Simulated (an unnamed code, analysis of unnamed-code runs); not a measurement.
## Pt adatom (hollow) on monolayer P

What does the Pt adatom (hollow) do on monolayer P: height, moment, energy and levels? Model: a cell of 48 host atoms with 1 Pt put in.

Method: plane-wave PAW DFT, PBEsol and HSE06; supercells relaxed in a periodic cell with vacuum, the primitive cell and the final single points with the Coulomb interaction cut along the normal, in the unnamed code.

Report form: the programs' logs are mostly left out.

**1. The starting structure**

The cell holds 49 atoms: 48 P and 1 Pt. Its edges and angles: a = 13.140 Å, b = 13.280 Å, c = 36.000 Å, α = 90.0°, β = 90.0°, γ = 90.0°. It derives from P (P monolayer (from Cmce)), repeated 4×3×1. Vacuum lies along c. Nearest the centre at fractional (0.250, 0.498, 0.573): Pt49 at 0.00 Å, P7 at 2.39 Å, P19 at 2.39 Å, P17 at 2.70 Å, P21 at 2.73 Å, P18 at 3.97 Å, P20 at 4.03 Å, P8 at 4.03 Å.

Structure file:

```xyz
49
Lattice="13.1404 0.0000 0.0000 0.0000 13.2797 0.0000 0.0000 0.0000 36.0000" Properties=species:S:1:pos:R:3
P     0.0000   -0.0070   19.0583
P     0.0000    0.7213   16.9417
P     1.6426    2.9346   19.0583
P     1.6426    2.2062   16.9417
P     0.0000    4.4195   19.0583
P     0.0000    5.1479   16.9417
P     1.6426    7.3612   19.0583
P     1.6426    6.6328   16.9417
P     0.0000    8.8461   19.0583
P     0.0000    9.5744   16.9417
P     1.6426   11.7877   19.0583
P     1.6426   11.0594   16.9417
P     3.2851   -0.0070   19.0583
P     3.2851    0.7213   16.9417
P     4.9277    2.9346   19.0583
P     4.9277    2.2062   16.9417
P     3.2851    4.4195   19.0583
P     3.2851    5.1479   16.9417
P     4.9277    7.3612   19.0583
P     4.9277    6.6328   16.9417
P     3.2851    8.8461   19.0583
P     3.2851    9.5744   16.9417
P     4.9277   11.7877   19.0583
P     4.9277   11.0594   16.9417
P     6.5702   -0.0070   19.0583
P     6.5702    0.7213   16.9417
P     8.2128    2.9346   19.0583
P     8.2128    2.2062   16.9417
P     6.5702    4.4195   19.0583
P     6.5702    5.1479   16.9417
P     8.2128    7.3612   19.0583
P     8.2128    6.6328   16.9417
P     6.5702    8.8461   19.0583
P     6.5702    9.5744   16.9417
P     8.2128   11.7877   19.0583
P     8.2128   11.0594   16.9417
P     9.8553   -0.0070   19.0583
P     9.8553    0.7213   16.9417
P    11.4979    2.9346   19.0583
P    11.4979    2.2062   16.9417
P     9.8553    4.4195   19.0583
P     9.8553    5.1479   16.9417
P    11.4979    7.3612   19.0583
P    11.4979    6.6328   16.9417
P     9.8553    8.8461   19.0583
P     9.8553    9.5744   16.9417
P    11.4979   11.7877   19.0583
P    11.4979   11.0594   16.9417
Pt    3.2851    6.6164   20.6254
```

The cell's shortest repeat is 13.1 Å.

**2. The perfect sheet**

One layer is cut from the bulk crystal and relaxed, atoms and in-plane cell, with the Coulomb interaction cut along the normal so that the layer doesn't feel its images.

The input, cell/input.yaml:

```yaml
crystal:
  lattice:
    - [3.3164, 0.0, 0.0]
    - [0.0, 4.3793, 0.0]
    - [0.0, 0.0, 26.130768]
  atoms:
    - { symbol: P, position: [0.0, 0.0, 0.5407712] }
    - { symbol: P, position: [0.0, 0.16136, 0.4592288] }
    - { symbol: P, position: [0.5, 0.66136, 0.5407712] }
    - { symbol: P, position: [0.5, 0.5, 0.4592288] }
  periodic: [true, true, false]
basis:
  ecutwfc: 420
  xc_grid: 2
hamiltonian:
  xc: pbesol
kpoints:
  mp_grid: { grid: [10, 8, 1] }
scf:
  occupations: { method: fermi_dirac, width: 0.02 }
  max_iter: 60
relax:
  f_tol: 0.005
  max_steps: 60
  cell: {}
output:
  forces: true
checkpoint:
  write: "../cell.run"
  compress: false
  write_wavefunctions: false
  write_every: 100000
```

Launch:

```sh
$ dft run input.yaml --threads 4 --pin off --max-ram 10362MiB --backend cpu --events-out ev --progress --plain --runs-dir out
```

It took 14 s on 4 threads of Arm Neoverse V2, shared host; peak memory 0.67 GiB.

The in-plane vectors went from 3.316 and 4.379 Å, as in the bulk, to 3.285 and 4.427 Å; the layer is 2.12 Å thick between its outer atoms.

**3. Does the sheet stay flat and symmetric?**

The defect-free supercell is relaxed from atoms displaced by 0.08 Å at random. A buckling or a charge-density wave of the sheet itself would otherwise be counted to the defect.

The input, pristine.relax/input.yaml:

```yaml
crystal:
  lattice:
    - [13.1404119007, 0.0, 0.0]
    - [0.0, 13.2796871632, 0.0]
    - [0.0, 0.0, 14.0]
  atoms:
    - { symbol: P, position: [0.0, -0.0005305297, 0.5755906197] }
    - { symbol: P, position: [0.0, 0.0543171963, 0.4244093803] }
    - { symbol: P, position: [0.125, 0.220983863, 0.5755906197] }
    - { symbol: P, position: [0.125, 0.166136137, 0.4244093803] }
[... 38 atom lines left out ...]
    - { symbol: P, position: [0.875, 0.5543171963, 0.5755906197] }
    - { symbol: P, position: [0.875, 0.4994694703, 0.4244093803] }
    - { symbol: P, position: [0.75, 0.666136137, 0.5755906197] }
    - { symbol: P, position: [0.75, 0.720983863, 0.4244093803] }
    - { symbol: P, position: [0.875, 0.8876505297, 0.5755906197] }
    - { symbol: P, position: [0.875, 0.8328028037, 0.4244093803] }
basis:
  ecutwfc: 420
  xc_grid: 2
hamiltonian:
  xc: pbesol
kpoints:
  mp_grid: { grid: [2, 2, 1] }
scf:
  occupations: { method: fermi_dirac, width: 0.01 }
  max_iter: 60
output:
  forces: true
relax:
  f_tol: 0.015
  max_steps: 100
  random_displacement: { amplitude: 0.08, seed: 9518 }
```

It took 95 s on 4 threads; peak memory 7.9 GiB; 6 min of CPU time.

A first try of the k-points missed the dense mesh's energy by 36 meV an atom, so the mesh was refined. At a 2×2×1 Γ-centred mesh the symmetric supercell lies within 1 meV an atom of the primitive cell's dense mesh.

It returns to the energy of the symmetric cell, so the symmetric sheet is kept as the host.

**4. Band edges against the vacuum level**

With the interaction cut along the normal, the potential far from the sheet is the zero of energy, so band edges and defect states of different cells share one scale, as long as a cell has no dipole along the normal.

The input, host/input.yaml:

```yaml
crystal:
  lattice:
    - [3.2851029752, 0.0, 0.0]
    - [0.0, 4.4265623877, 0.0]
    - [0.0, 0.0, 36.0]
  atoms:
    - { symbol: P, position: [0.0, -0.001591589, 0.5293963521] }
    - { symbol: P, position: [0.0, 0.162951589, 0.4706036479] }
    - { symbol: P, position: [0.5, 0.662951589, 0.5293963521] }
    - { symbol: P, position: [0.5, 0.498408411, 0.4706036479] }
  periodic: [true, true, false]
basis:
  ecutwfc: 420
  xc_grid: 2
hamiltonian:
  xc: pbesol
kpoints:
  mp_grid: { grid: [8, 6, 1] }
  band_path: { path: [VBM, CBM], npoints: 1 }
scf:
  occupations: { method: fixed }
  max_iter: 60
output:
  forces: true
  eigenvalues: true
  write_potential: true
  volumetric_format: npy
```

Elapsed: 6.2 s, on 4 threads; peak memory 0.72 GiB.

The band edges were searched for over the zone, on the density of this mesh. The valence top lies 4.93 eV and the conduction bottom 4.25 eV below the vacuum level: a gap of 0.68 eV.

**5. Relaxing the neutral defect**

Atoms start from random displacements, so no symmetry is imposed. The relaxation runs in a plain periodic cell, 21 Å high against 36 Å with the cut-off, with 19 Å between the perfect sheet and its image; that is cheaper, but a defect with a dipole feels the field of its images there. Several total moments are run in turn (0 without spin polarisation, the others held), because an open shell can settle in more than one spin state.

The input, q0.relax_smeared/input.yaml:

```yaml
crystal:
  lattice:
    - [13.1404119, 0.0, 0.0]
    - [0.0, 13.27968716, 0.0]
    - [0.0, 0.0, 21.0]
  atoms:
    - { symbol: P, position: [0.0, -0.00053053, 0.55039375] }
    - { symbol: P, position: [0.0, 0.0543172, 0.44960625] }
    - { symbol: P, position: [0.125, 0.22098386, 0.55039375] }
    - { symbol: P, position: [0.125, 0.16613614, 0.44960625] }
    - { symbol: P, position: [0.0, 0.3328028, 0.55039375] }
    - { symbol: P, position: [0.0, 0.38765053, 0.44960625] }
    - { symbol: P, position: [0.125, 0.5543172, 0.55039375] }
    - { symbol: P, position: [0.125, 0.49946947, 0.44960625] }
[... 37 atom lines left out ...]
    - { symbol: P, position: [0.75, 0.72098386, 0.44960625] }
    - { symbol: P, position: [0.875, 0.88765053, 0.55039375] }
    - { symbol: P, position: [0.875, 0.8328028, 0.44960625] }
    - { symbol: Pt, position: [0.25, 0.498231, 0.62501771] }
basis:
  ecutwfc: 420
  xc_grid: 2
hamiltonian:
  xc: pbesol
kpoints:
  mp_grid: { grid: [2, 2, 1] }
scf:
  occupations: { method: fermi_dirac, width: 0.01 }
  max_iter: 60
output:
  forces: true
relax:
  f_tol: 0.02
  max_steps: 80
  random_displacement: { amplitude: 0.08, seed: 9468 }
```

Wall time 4.7 min (4 threads); peak memory 7.4 GiB; 18 min of CPU time.

In the next tables energies count from the displaced start, and moves from the positions in the input.

Relaxation path:

| step | energy less that of the first step (eV) | largest force component (eV/Å) |
| --- | --- | --- |
| 1 | 0.0000 | 2.0093 |
| 2 | -1.9401 | 1.3056 |
| 3 | -2.5328 | 1.0225 |
| 4 | -2.7450 | 1.3230 |
| 5 | -2.7728 | 0.3371 |
| 6 | -2.8769 | 0.0799 |
| 7 | -2.8828 | 0.0455 |
| 8 | -2.8847 | 0.0122 |

The atoms that moved most (Å, from the sites as typed, ahead of the random displacement, the mean shift of all atoms taken out):

| atom | dx | dy | dz | length |
| --- | --- | --- | --- | --- |
| Pt49 | 0.002 | -0.473 | -0.423 | 0.635 |
| P21 | 0.000 | 0.213 | -0.115 | 0.242 |
| P7 | 0.114 | 0.120 | 0.064 | 0.178 |
| P19 | -0.115 | 0.119 | 0.060 | 0.176 |
| P22 | 0.000 | 0.109 | -0.136 | 0.174 |
| P17 | 0.001 | -0.129 | -0.045 | 0.136 |
| P15 | 0.032 | -0.080 | 0.025 | 0.090 |
| P3 | -0.032 | -0.079 | 0.026 | 0.089 |

All neutral relaxations:

| moment (μB) | filling | outcome | structures computed | largest displacement from the input (Å) | added thickness (Å) | time |
| --- | --- | --- | --- | --- | --- | --- |
| 0 | smeared | converged | 8 | 0.63 | 1.28 | 4.7 min |
| 2 | smeared | timeout | 7 | - | - | 16 min |

With the common shift of the atoms taken out, the largest displacement is 0.63 Å, and the sheet with its defect is 1.28 Å thicker than the perfect one.

The adatom ends 1.08 Å above the sheet's highest atom, with P17 at 2.20 Å, P19 at 2.30 Å, P7 at 2.30 Å and P21 at 3.18 Å nearest.

**6. Energies and states on the vacuum scale**

Single points with the cut-off give energies without the images along the normal, and levels against the vacuum; the images in the plane remain.

The cell differs from the one that the last finished run ended in (c 21.000 → 36.000 Å).

The input, q0.point.pbesol/input.yaml:

```yaml
crystal:
  lattice:
    - [13.1404119, 0.0, 0.0]
    - [0.0, 13.27968716, 0.0]
    - [0.0, 0.0, 36.0]
  atoms:
    - { symbol: P, position: [-0.00101004, 0.0001839, 0.52812405] }
    - { symbol: P, position: [-0.00202326, 0.05391741, 0.46930406] }
[... 4 atom lines left out ...]
    - { symbol: P, position: [0.1336234, 0.56336429, 0.531046] }
    - { symbol: P, position: [0.12584716, 0.49985297, 0.47288467] }
[... 8 atom lines left out ...]
    - { symbol: P, position: [0.24997909, 0.32310622, 0.52801777] }
[... 1 atom line left out ...]
    - { symbol: P, position: [0.36614641, 0.56329686, 0.53092134] }
[... 1 atom line left out ...]
    - { symbol: P, position: [0.24993855, 0.68216895, 0.52606618] }
[... 27 atom lines left out ...]
    - { symbol: Pt, position: [0.2500413, 0.46259093, 0.56103026] }
  periodic: [true, true, false]
basis:
  ecutwfc: 420
  xc_grid: 2
hamiltonian:
  xc: pbesol
kpoints:
  mp_grid: { grid: [2, 2, 1] }
scf:
  occupations: { method: fermi_dirac, width: 0.01 }
  max_iter: 60
output:
  forces: true
  eigenvalues: true
  eigenstates: { localisation: true }
  populations: true
  band_densities: [{ bands: [v1, v1] }, { bands: [c1, c1] }]
  dos: { e_range: [-4, 4], de: 0.05, method: smearing }
  write_density: true
  write_potential: true
  volumetric_format: npy
checkpoint:
  write: "../q0.point.pbesol.run"
  compress: false
  write_wavefunctions: false
  write_every: 100000
```

Elapsed: 3.3 min, on 4 threads; peak memory 8.4 GiB; 13 min of CPU time.

With the cut-off the largest force on the relaxed structure is 0.012 eV/Å, so the structure stays at rest.

From eigenstates.tsv, first k-point; energies on the run's zero. The participation number counts the atoms that a state is spread over, of 49; bands count from 0.

| spin | band | energy (eV) | occupation | participation | largest share on | share |
| --- | --- | --- | --- | --- | --- | --- |
| both | 123 | -5.652 | 2.00 | 11.0 | Pt49 | 0.25 |
| both | 124 | -5.369 | 2.00 | 35.2 | P38 | 0.06 |
| both | 125 | -5.259 | 2.00 | 23.9 | Pt49 | 0.13 |
| both | 126 | -5.132 | 2.00 | 35.3 | P25 | 0.04 |
| both | 127 | -5.002 | 2.00 | 18.7 | Pt49 | 0.18 |
| both | 128 | -4.938 | 2.00 | 46.1 | P42 | 0.03 |
| both | 129 | -4.246 | 0.00 | 44.4 | Pt49 | 0.06 |
| both | 130 | -3.918 | 0.00 | 32.4 | Pt49 | 0.09 |
| both | 131 | -3.736 | 0.00 | 37.4 | P18 | 0.05 |
| both | 132 | -3.727 | 0.00 | 38.8 | P8 | 0.04 |
| both | 133 | -3.647 | 0.00 | 38.4 | P21 | 0.05 |

Under PBEsol at the first k-point of a 2×2×1 Γ-centred mesh, the highest filled state is spread over 46 of 49 atoms, and the lowest empty one, 0.69 eV above it, is spread over 44 of 49 atoms.

Valence electrons by atom (Löwdin), nearest atoms first, with the excess over far atoms of the same element, which can also hold differences between inequivalent host sites (the log counts sites from 0):

| atom | distance from the centre (Å) | electrons | excess |
| --- | --- | --- | --- |
| Pt49 | 0.64 | 17.829 | - |
| P7 | 2.32 | 4.863 | -0.047 |
| P19 | 2.32 | 4.862 | -0.047 |
| P17 | 2.83 | 4.805 | -0.105 |
| P21 | 2.97 | 4.911 | 0.001 |
| P8 | 3.95 | 4.930 | 0.021 |
| P20 | 3.96 | 4.930 | 0.020 |
| P18 | 4.00 | 4.929 | 0.019 |

Smooth density of the highest filled band in the cb plane at fractional x = 0.250, through the centre, with atoms of P and Pt within 0.45 Å of it.

Values in units of 1e-2 Å⁻³, 13 rows by 16 columns, each cell a mean:
```
0.0 0.0 0.0 0.0 0.0 0.1 0.1 0.0 0.0 0.0 0.0 0.0 0.0 0.0 0.0 0.0
0.0 0.0 0.0 0.0 0.0 0.0 0.0 0.0 0.0 0.0 0.0 0.0 0.0 0.0 0.0 0.0
0.0 0.0 0.0 0.1 0.1 0.1 0.1 0.0 0.0 0.0 0.0 0.0 0.0 0.0 0.0 0.0
0.0 0.0 0.1 0.4 0.5 0.9 0.4 0.2 0.0 0.0 0.0 0.0 0.0 0.0 0.0 0.0
0.0 0.0 0.0 0.1 0.1 0.3 0.4 0.1 0.1 0.0 0.0 0.0 0.0 0.0 0.0 0.0
0.0 0.0 0.0 0.0 0.0 0.0 0.1 0.9 1.1 0.1 0.0 0.0 0.0 0.0 0.0 0.0
0.0 0.0 0.0 0.0 0.1 0.0 0.1 4.4 3.0 0.1 0.0 0.0 0.0 0.0 0.0 0.0
0.0 0.0 0.0 0.1 0.1 0.3 0.4 6.0 0.5 0.0 0.0 0.0 0.0 0.0 0.0 0.0
0.0 0.0 0.0 0.2 0.1 0.3 0.6 1.1 0.3 0.0 0.0 0.0 0.0 0.0 0.0 0.0
0.0 0.0 0.0 0.0 0.0 0.4 0.5 0.3 0.1 0.0 0.0 0.0 0.0 0.0 0.0 0.0
0.0 0.0 0.0 0.0 0.0 0.1 0.2 0.0 0.0 0.0 0.0 0.0 0.0 0.0 0.0 0.0
0.0 0.0 0.0 0.1 0.0 0.1 0.1 0.0 0.0 0.0 0.0 0.0 0.0 0.0 0.0 0.0
0.0 0.0 0.0 0.2 0.1 0.3 0.2 0.3 0.0 0.0 0.0 0.0 0.0 0.0 0.0 0.0
```
Columns run along c (16.0 Å, from fractional 0.35 to 0.80 of the cell), rows up along b (13.3 Å). Atoms in or near the plane, at fractional coordinates: P at (0.53, 0.00), P at (0.47, 0.05), P at (0.53, 0.32), P at (0.47, 0.39), P at (0.53, 0.68), P at (0.47, 0.73), Pt at (0.56, 0.46).

(Part 1 of 2 ends here.)

[Logs are printed without paths, hosts, clocks, repeated set-up lines and the standing remarks that a program may print on its own settings, such as how far it seeks lower states.]

[Hosts, paths, dates, database ids (printed as entryN), source tags and the programs' standing remarks are cut or masked in the printed files.]

[Maps of the electrostatic potential energy from the unnamed code leave out the sawtooth potential of an applied field or a dipole correction, so their vacuum need not be flat.]
